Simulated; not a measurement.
# C3N (honeycomb, ordered): band gap by G0W0 on PBE

Aim: the quasiparticle gap of C3N (honeycomb, ordered), starting from PBE.

Main program and level: unnamed code; PBE, then G0W0 on it, plane waves, PAW.

### 1. Set-up

The cell holds 8 atoms: 2 N and 6 C. Cell: a = 4.859 Å, b = 4.859 Å, c = 23.200 Å, α = 90.0°, β = 90.0°, γ = 120.0°. Vacuum lies along c.

The structure was relaxed with PBE. The runs that relaxed it are not among those shown. The Coulomb interaction is cut off across the vacuum.

### 2. The PBE band structure

Levels along a band path, at the cheap level, show where the edges lie and whether the meshes to come will hold them.

This step: DFT, PBE, plane waves, PAW; PAW set soft_1.

Input file input.yaml:

```yaml
crystal:
  lattice:
    - [4.8594418736, 0.0, 0.0]
    - [-2.4297209368, 4.2084001108, 0.0]
    - [0.0, 0.0, 23.2]
  atoms:
    - { symbol: "N", position: [0.3333333333, 0.6666666667, 0.5] }
    - { symbol: "N", position: [0.6666666667, 0.3333333333, 0.5] }
    - { symbol: C, position: [0.1666506101, 0.3333012201, 0.5] }
    - { symbol: C, position: [0.3333012201, 0.1666506101, 0.5] }
    - { symbol: C, position: [0.1666506101, 0.8333493899, 0.5] }
    - { symbol: C, position: [0.8333493899, 0.1666506101, 0.5] }
    - { symbol: C, position: [0.6666987799, 0.8333493899, 0.5] }
    - { symbol: C, position: [0.8333493899, 0.6666987799, 0.5] }
  periodic: [true, true, false]
kpoints:
  mp_grid: { grid: [6, 6, 1] }
  band_path:
    path:
      - [0, 0, 0]
      - [0.5, 0, 0]
      - [0.3333333333333, 0.3333333333333, 0]
      - [0, 0, 0]
    npoints: 10
hamiltonian:
  xc: pbe
  pseudopotentials: { kind: paw, paw: { folder: soft_1 } }
scf:
  occupations: { method: fermi_dirac, width: 0.02 }
  n_extra_bands: 6
output:
  eigenvalues: true
  write_density: true
  write_potential: true
  elf: true
  volumetric_format: npy
```

Started as:

```console
$ dft run input.yaml --threads 4 --pin off --max-ram 17510MiB --backend cpu --events-out ev --progress --plain --runs-dir out
```

Numbers of over 12 decimals in the logs are rounded to 6 here.

The program printed:

```text
scf.n_extra_bands = 6 over 17 filled bands (N_el = 34.0): the run solves 23 bands
Engine: dft, aarch64-unknown-linux-gnu
Pseudopotentials: kind: paw
Pseudopotential: N, paw, valence charge 5, recommended cutoff 420 eV (normal), soft_1/N.paw
Pseudopotential: C, paw, valence charge 4, recommended cutoff 420 eV (normal), soft_1/C.paw
Functional definition: PBE
  parameter kappa = 0.804
  parameter beta = 0.066725
  exchange = pbe_x(kappa = kappa, mu = beta*pi^2/3)
  correlation = pbe_c(beta = beta)
Crystal: 8 atoms, lattice volume = 474.451 Å³
Basis set: ecut = 420 eV, 9251 PW (Γ)
Bands: 23, of which v1, the nominal top of the filled ones, is band 17 counted from 1 (16 counted from 0)
Symmetry: 24 space group operations
Space group: P6/mmm (ITA 191), of the structure as read, at distance tolerance 7.8e-5 Å
k-points: 7 of 36
Non-local potential: N, projectors of the file, l = 0: 2, l = 1: 2, l = 2: 1
Non-local potential: C, projectors of the file, l = 0: 2, l = 1: 2, l = 2: 1
PAW form: soft (Blöchl's): semilocal exchange-correlation on the pseudo side does not see the compensation charge
PAW one-centre angular grid: N, 110 points (default); XC on 64 Gauss nodes
PAW one-centre angular grid: C, 110 points (default); XC on 64 Gauss nodes
Initial density: superposition of atomic densities (neutral atoms: chi_scale 0, normalization atom)
Initial wavefunctions: pseudopotential atomic-orbital guess
Functional: x = pbe(κ = 0.804, μ = 0.219515), c = pbe(β = 0.066725)
SCF iter   1: F=—  HF=-2275.496544 eV  |F-HF|=—  |Δ(HF+E_count)|=         —  Δρ=4.77e-2  dr2=8.90e0  ethr=3.10e-3  ⟨swp⟩=13.0  Hψ=1326  notcnv=0
preconditioner: auto → Resta (q_TF=auto, 1.758 Å⁻¹)  ε∞=1.4  [insulator: Δε(μ)=0.764 eV  Ē_g=14.972 eV  σ=0.020 eV  W_gap=1.00  n_scr=54 (ndim 8)  ℏωp=9.4 eV  f_vac=0.802  D(μ)=0.00/eV (n_scr^D=0)  ε∞_Penn≈1.4  vacuum switching on, ρ_ref=1.6e-2 e/Å³]
SCF iter   2: F=—  HF=-2272.151501 eV  |F-HF|=—  |Δ(HF+E_count)|=    3.35e0  Δρ=1.83e-2  dr2=1.05e0  ethr=3.10e-3  ⟨swp⟩=4.3  Hψ=478  notcnv=0  defer=8
SCF iter   3: F=—  HF=-2271.845050 eV  |F-HF|=—  |Δ(HF+E_count)|=   3.06e-1  Δρ=3.90e-3  dr2=4.64e-2  ethr=3.08e-3  ⟨swp⟩=4.1  Hψ=449  notcnv=0  defer=9
SCF iter   4: F=—  HF=-2271.840335 eV  |F-HF|=—  |Δ(HF+E_count)|=   4.72e-3  Δρ=2.20e-3  dr2=1.84e-2  ethr=1.36e-4  ⟨swp⟩=4.1  Hψ=451  notcnv=0  defer=10
SCF iter   5: F=—  HF=-2271.836843 eV  |F-HF|=—  |Δ(HF+E_count)|=   3.49e-3  Δρ=6.81e-4  dr2=1.36e-3  ethr=5.41e-5  ⟨swp⟩=3.0  Hψ=288  notcnv=0  defer=10
SCF iter   6: F=—  HF=-2271.836709 eV  |F-HF|=—  |Δ(HF+E_count)|=   1.34e-4  Δρ=1.44e-4  dr2=6.05e-5  ethr=4.01e-6  ⟨swp⟩=2.4  Hψ=303  notcnv=0  defer=10
SCF iter   7: F=—  HF=-2271.836658 eV  |F-HF|=—  |Δ(HF+E_count)|=   5.12e-5  Δρ=1.71e-5  dr2=7.47e-7  ethr=1.78e-7  ⟨swp⟩=3.1  Hψ=359  notcnv=0  defer=10
SCF iter   8: F=-2271.836658 eV  HF=-2271.836658 eV  |F-HF|=1.14e-8  |Δ(HF+E_count)|=   1.31e-7  Δρ=3.71e-6  dr2=2.52e-8  ethr=2.94e-10  ⟨swp⟩=18.1  Hψ=1311  notcnv=0
SCF 1 converged in 8 iterations: F = -2271.836658 eV  dr2 = 2.52e-8
  greatest PAW one-centre occupation: 0.779 electrons in one spin orbital (limit 2), on the N atom at site 1 (counted from 0), in its partial waves of l = 0
NSCF: frozen V_eff on 31 k-points
WARN: The output density's exchange-correlation potential varies sharply where the density is thin. Do not read a vacuum level from v_tot or v_xc, or from such a field of the output density. On a cell that repeats whose density bears no net charge and no dipole along the vacuum's axis use v_es (v_loc + v_h of the components); under efield.dipole_correction with no amplitude use v_es + v_field, which holds any externa [...]
SCF converged after 8 iterations
Free energy (F): -2271.836658 eV
Harris-Foulkes:  -2271.836658 eV  (|F-HF|=1.14e-8)
Internal energy: -2271.836655 eV  (E = F + TS)
E sigma→0 (E₀):  -2271.836656 eV
Entropy (-TS):   -0.000003 eV (-0.000 meV/atom)
Fermi energy:    -2.955883 eV
--- Per-component energies (eV) ---
  E_band       = -490.367562
  E_kinetic    = 796.810888
  E_local      = -27845.797476  (includes V_loc(G=0)·N_el)
  E_nonlocal   = 207.896662
  E_hartree    = 13467.284245
  E_xc         = -398.449080
  E_vxc        = -494.828139  (∫ρ·V_xc dr)
  E_paw        = -858.011963  (= ΣΔE_a)
  E_vpaw       = -89.022403  (= ΣTr[D̂ρ^β])
  E_aug_tail   = 0.001949  (compensation charges beyond the density's cutoff)
  E_ewald      = 12358.428120
  E_smearing   = -0.000003  (= −TS)
  E_closure    = 0.000000  (closes the sum)
  Σ components = -2271.836658   (vs F -2271.836658, Δ=0.00e0)
--- Band table (eV; the first three rows and the last of 7) ---
  k-point 0: bands = [... 13 lower, -8.8683, -6.9331, -6.9331, -4.5892, -2.7597, -2.7597, -1.3066 (-1.3066°), -0.2916 (-0.2952°), ... 2 higher]
  k-point 1: bands = [... 13 lower, -9.1391, -7.6472, -7.0423, -4.0219, -2.4768, -1.9889, -1.0033 (-1.0034°), -0.0190 (-0.0329°), ... 2 higher]
  k-point 2: bands = [... 13 lower, -9.9920, -8.2956, -7.2347, -3.4088, -1.8978, -0.2454 (-0.2456°), -0.1537 (-0.1536°), 0.6875 (0.6739°), ... 2 higher]
  k-point 6: bands = [... 13 lower, -10.9075, -9.9882, -5.2062, -5.2062, 0.7833, 0.7833, 1.6367 (1.6366°), 1.6367 (1.6366°), ... 2 higher]
  ° read free of the cell's end (the report's vacuum.weakly_bound_levels)
```

The job ended after 6.4 s (4 threads of Arm Neoverse V1, shared host; peak memory 0.73 GiB).

This step gave:

| Property | Result |
| --- | --- |
| filled bands | 17 |
| gap | 0.4004 eV |
| valence top at | M |
| conduction bottom at | Γ |
| least direct gap | 1.491 eV |
| cell height | 23.2 Å |
| thickness between outer atoms | 0 Å |
| ionisation potential (top face) | 3.160 eV |
| electron affinity (top face) | 2.760 eV |

The gap is indirect, with the least direct gap 1.09 eV higher.

The electronic bands at the labelled points (eV, zero at the top of the highest nominally filled band):

| point | band 14 | band 15 | band 16 | band 17 | band 18 | band 19 | band 20 | band 21 |
| --- | --- | --- | --- | --- | --- | --- | --- | --- |
| Γ | -5.71 | -3.77 | -3.77 | -1.43 | 0.40 | 0.40 | 1.85 | 2.87 |
| halfway | -6.36 | -4.89 | -3.98 | -0.52 | 0.97 | 2.02 | 2.49 | 3.43 |
| M | -7.49 | -5.30 | -4.16 | 0.00 | 1.57 | 4.05 | 4.09 | 4.54 |
| halfway | -7.73 | -6.14 | -3.24 | -0.88 | 2.60 | 4.26 | 4.28 | 4.45 |
| K | -7.75 | -6.83 | -2.05 | -2.05 | 3.94 | 3.94 | 4.80 | 4.80 |
| halfway | -6.47 | -5.44 | -3.60 | -0.78 | 1.68 | 2.16 | 2.68 | 3.61 |
| Γ | -5.71 | -3.77 | -3.77 | -1.43 | 0.40 | 0.40 | 1.85 | 2.87 |

ELF in the ca plane at fractional y = 0.333, with atoms of N and C within 0.2 Å of it. It is the smooth field of the valence electrons, not physical close to the nuclei.

Values, 7 rows by 16 columns, each cell a mean:
```
0.00 0.00 0.00 0.00 0.00 0.00 0.05 0.40 0.52 0.15 0.01 0.00 0.00 0.00 0.00 0.00
0.00 0.00 0.00 0.00 0.00 0.00 0.07 0.60 0.65 0.25 0.00 0.00 0.00 0.00 0.00 0.00
0.00 0.00 0.00 0.00 0.00 0.00 0.11 0.67 0.57 0.34 0.00 0.00 0.00 0.00 0.00 0.00
0.00 0.00 0.00 0.00 0.00 0.00 0.04 0.40 0.55 0.13 0.00 0.00 0.00 0.00 0.00 0.00
0.00 0.00 0.00 0.00 0.00 0.00 0.09 0.58 0.70 0.25 0.01 0.00 0.00 0.00 0.00 0.00
0.00 0.00 0.00 0.00 0.00 0.00 0.16 0.59 0.46 0.38 0.02 0.00 0.00 0.00 0.00 0.00
0.00 0.00 0.00 0.00 0.00 0.00 0.13 0.64 0.70 0.32 0.02 0.00 0.00 0.00 0.00 0.00
```
Columns run along c (16.0 Å, from fractional 0.16 to 0.84 of the cell), rows up along a (4.9 Å). Atoms in or near the plane, at fractional coordinates: N at (0.50, 0.67), C at (0.50, 0.17).

Valence density in the ca plane at fractional y = 0.333, with atoms of N and C within 0.2 Å of it. It is the smooth field of the valence electrons, not physical close to the nuclei.

Ten steps, logarithmic in the rise over the least value, from '0' (0.0 e/Å³) to '9' (3.4 e/Å³), each cell a mean:
```
00000000000000000012467652100000000000000000
00000000000000000012467652100000000000000000
00000000000000000013578863100000000000000000
00000000000000000013799974100000000000000000
00000000000000000013799974100000000000000000
00000000000000000013689863100000000000000000
00000000000000000012467652100000000000000000
00000000000000000012467652100000000000000000
00000000000000000013577753100000000000000000
00000000000000000013678863100000000000000000
00000000000000000013688864100000000000000000
00000000000000000013688863100000000000000000
00000000000000000013577753100000000000000000
```
Columns run along c (16.0 Å, from fractional 0.16 to 0.84 of the cell), rows up along a (4.9 Å). Atoms in or near the plane, at fractional coordinates: N at (0.50, 0.67), C at (0.50, 0.17).

### 3. G0W0 on the 3×3×1 mesh

G0W0 replaces the xc potential by the self-energy, built once from these orbitals. Only a window of levels is corrected, while the sums run over the empty bands that the input names. This step takes PAW set soft_1 files.

This step: G0W0 on PBE, plane waves, PAW; PAW set soft_1.

input.yaml, the sections that differ from step 2:

```yaml
kpoints:
  mp_grid: { grid: [3, 3, 1] }
scf:
  occupations: { method: fixed }
  convergence: { dr2_threshold: 1.0e-10 }
gw:
  n_empty_bands: 325
  ecut_chi: 45.0
  qp_bands: [v2, c2]
  qp_kpoints: band_edges
  screening: { model: contour_deformation }
# crystal, hamiltonian: as in step 2
# output: removed
```

The program printed:

```text
[...]
Crystal: 8 atoms, lattice volume = 474.451 Å³
Basis set: ecut = 420 eV, 9251 PW (Γ)
Bands: 25, of which v1, the nominal top of the filled ones, is band 17 counted from 1 (16 counted from 0)
[... 1 set-up line as in the run before ...]
[...]
k-points: 3 of 9
[...]
SCF iter   1: F=—  HF=-2275.371966 eV  |F-HF|=—  |Δ(HF+E_count)|=         —  Δρ=4.82e-2  dr2=9.01e0  ethr=3.10e-3  ⟨swp⟩=6.3  Hψ=434  notcnv=0  defer=18
[...]
SCF iter  10: F=-2271.676540 eV  HF=-2271.676540 eV  |F-HF|=5.46e-12  |Δ(HF+E_count)|=  1.90e-10  Δρ=6.15e-8  dr2=1.41e-11  ethr=1.00e-12  ⟨swp⟩=24.7  Hψ=749  notcnv=0
SCF 1 converged in 10 iterations: F = -2271.676540 eV  dr2 = 1.41e-11
[...]
NSCF: frozen V_eff on 3 k-points
G₀W₀ screening: q 1/3
[... further progress lines ...]
[...]
SCF converged after 10 iterations
Free energy (F): -2271.676540 eV
[...]
Internal energy: -2271.676540 eV  (E = F + TS)
E sigma→0 (E₀):  -2271.676540 eV
Fermi energy:    -3.374743 eV
[...]
--- Band table (eV) ---
  k-point 0: bands = [... 13 lower, -8.8035, -6.9424, -6.9424, -4.5435, -2.7646, -2.7646, -1.2990 (-1.2990°), -0.2761 (-0.2800°), ... 4 higher]
  k-point 1: bands = [... 13 lower, -9.9796, -8.2732, -7.2432, -3.3747, -1.9047, -0.2443 (-0.2445°), -0.1449 (-0.1449°), 0.6804 (0.6671°), ... 4 higher]
  k-point 2: bands = [... 13 lower, -10.8720, -9.9970, -5.1926, -5.1926, 0.8006, 0.8006, 1.6354 (1.6352°), 1.6372 (1.6370°), ... 4 higher]
  ° read free of the cell's end (the report's vacuum.weakly_bound_levels)
--- G₀W₀: contour deformation, 7 samples at zero and on the imaginary axis and 1 off it, 9 q-points, 325 empty bands' worth ---
  eigenvalues of the whole cell's RPA ε∞ on this k-mesh (on a slab, of 1 + 4πα/V) = 1.0842, 7.9747, 7.9747; static W/v taken at q = 0 is 0.396339
  bands read: the sum over 342 bands ends inside a degenerate multiplet in 1 slot, whose members it reads at an even weight; the widest, k=0: bands 342 to 343 (counted from 1) at 1/2 each
  gw.qp_kpoints: band_edges: 3 of 3 stored k-points solved, in 1 pass; an edge of the gap read off the rows below is read off those points alone
  `?` marks the rows in doubt; gw_qp.tsv's column doubts and the gw_qp event give each row's grounds
    ik  band        ε_KS         Σx   Σc(E_QP)       V_xc       Z   E_QP_lin       E_QP  E_QP is
     0    16     -6.9424   -17.4146     2.9483   -14.6218  0.6795    -6.7815    -6.7869  root
     0    17     -4.5435   -19.3798     3.1578   -16.3364  0.6006    -4.4287    -4.4292  root
     0    18     -2.7646    -9.6554    -3.3875   -13.9133  0.6675    -1.8336    -1.8942  root
     0    19     -2.7646    -9.6554    -3.3875   -13.9133  0.6675    -1.8336    -1.8942  root
     1    16     -7.2432   -17.3268     3.0351   -14.3506  0.6258    -7.1846    -7.1842  root
     1    17     -3.3747   -18.2155     2.0887   -16.5030  0.6504    -3.0077    -2.9985  root
     1    18     -1.9047   -10.1033    -3.7031   -14.8075  0.6574    -0.8171    -0.9036  root
     1    19     -0.2443    -1.8086    -2.6081    -4.4827  0.7437    -0.1782    -0.1784  root
     2    16     -5.1926   -17.7312     2.4115   -15.5991  0.6398    -4.9183    -4.9131  root
     2    17     -5.1926   -17.7312     2.4115   -15.5991  0.6398    -4.9183    -4.9131  root
     2    18      0.8006   -10.9980    -4.3300   -16.4022  0.6194     1.9946     1.8748  root ?
     2    19      0.8006   -10.9980    -4.3300   -16.4022  0.6194     1.9946     1.8748  root ?
```

Elapsed: 29 s, on 4 threads; peak memory 1.7 GiB; 1.8 min of CPU time.

This step gave:

| Quantity | Value |
| --- | --- |
| bands summed | 342 |
| plane waves in the screening matrix | 343 |
| q-points in the mesh | 9 |
| G0W0 gap on the mesh | 1.104 eV |
| k of the valence top | 0, 0.3333, 0 |
| k of the conduction bottom | 0, 0, 0 |
| starting gap on the mesh | 0.6102 eV |
| Z at the valence top | 0.6504 |
| Z at the conduction bottom | 0.6675 |
| least direct G0W0 gap on the computed points | 2.095 eV |

The gap on the mesh goes from 0.61 eV to 1.10 eV, a correction of +0.49 eV. Between the two edge states, bare exchange in place of the xc potential would open the gap by 5.97 eV, and correlation takes back 5.48 eV. The start differs from the 0.40 eV found before because this mesh misses an edge.

Limits: finite bands, cutoff and mesh; coarse mesh for a sheet. v1 is the top filled band, c1 the lowest empty one. The levels before and after the correction (eV, zero at the valence-band top of each column):

|  | conduction bottom | valence top |
| --- | --- | --- |
| Kohn-Sham | 0.61 | 0.00 |
| G0W0 | 1.10 | 0.00 |

|  | level | occupation | energy (eV) |
| --- | --- | --- | --- |
| Kohn-Sham | Γ v2 | 2 | -3.568 |
| Kohn-Sham | Γ v1 | 2 | -1.169 |
| Kohn-Sham | Γ c1-c2 | 0 | 0.610 |
| Kohn-Sham | (0 0.333 0) v2 | 2 | -3.868 |
| Kohn-Sham | (0 0.333 0) v1 | 2 | 0.000 |
| Kohn-Sham | (0 0.333 0) c1 | 0 | 1.470 |
| Kohn-Sham | (0 0.333 0) c2 | 0 | 3.130 |
| G0W0 | Γ v2 | 2 | -3.788 |
| G0W0 | Γ v1 | 2 | -1.431 |
| G0W0 | Γ c1-c2 | 0 | 1.104 |
| G0W0 | (0 0.333 0) v2 | 2 | -4.186 |
| G0W0 | (0 0.333 0) v1 | 2 | 0.000 |
| G0W0 | (0 0.333 0) c1 | 0 | 2.095 |
| G0W0 | (0 0.333 0) c2 | 0 | 2.820 |

The parts of the quasiparticle energy at the two band edges (eV; QP = start + Σx + Σc − Vxc):

| run | edge | start | Σx | Σc | Vxc | Z | QP |
| --- | --- | --- | --- | --- | --- | --- | --- |
| G0W0 | valence top | -3.37 | -18.22 | 2.09 | -16.50 | 0.65 | -3.00 |
| G0W0 | conduction bottom | -2.76 | -9.66 | -3.39 | -13.91 | 0.67 | -1.89 |

### 4. Results

| Item | Value |
| --- | --- |
| PBE gap | 0.40 eV, indirect |
| G0W0 gap on the mesh | 1.10 eV, from k = (0.000, 0.333, 0.000) to k = Γ |
| GW settings | 3×3×1 mesh, 325 empty bands, screening to 45 eV, PAW set soft_1 files |
| known limits | not at the basis limit; coarse mesh for a sheet |

What this shows: The starting gap on the GW mesh lies 0.21 eV above that of the first step, which used other files or more points, so the gap over the zone is lower by roughly that much. The correction moves the gap on the mesh from 0.61 eV to 1.10 eV (+0.49 eV): the valence edge shifts by +0.38 eV and the conduction edge by +0.87 eV on the run's own scale; in a sheet such absolute shifts are far from their band limit. Z is 0.65 and 0.67 at the edges. The GW step took 29 s, about 4.5 times the 6.4 s of the PBE step. Bands and cutoff are finite, so the gap is not at the basis limit. The miss can reach some tenths of an eV and take either sign; the mesh is an error of its own. The mesh in the plane is coarse for a sheet; gap and any exciton binding can still move on denser ones.

[Paths, hosts, dates, memory and timing lines, banners, echoed tables and standing remarks are left out of the program output.]

[Logs are printed without paths, hosts, clocks, repeated set-up lines and the standing remarks that a program may print on its own settings, such as how far it seeks lower states.]

[Runs of the session that timed out or met a known fault of the program may be left out.]

[Cells called generated may have been cut or substituted from an entry of the Crystallography Open Database or the Materials Project.]

[Hosts, paths, dates, database ids (printed as entryN), source tags and the programs' standing remarks are cut or masked in the printed files.]
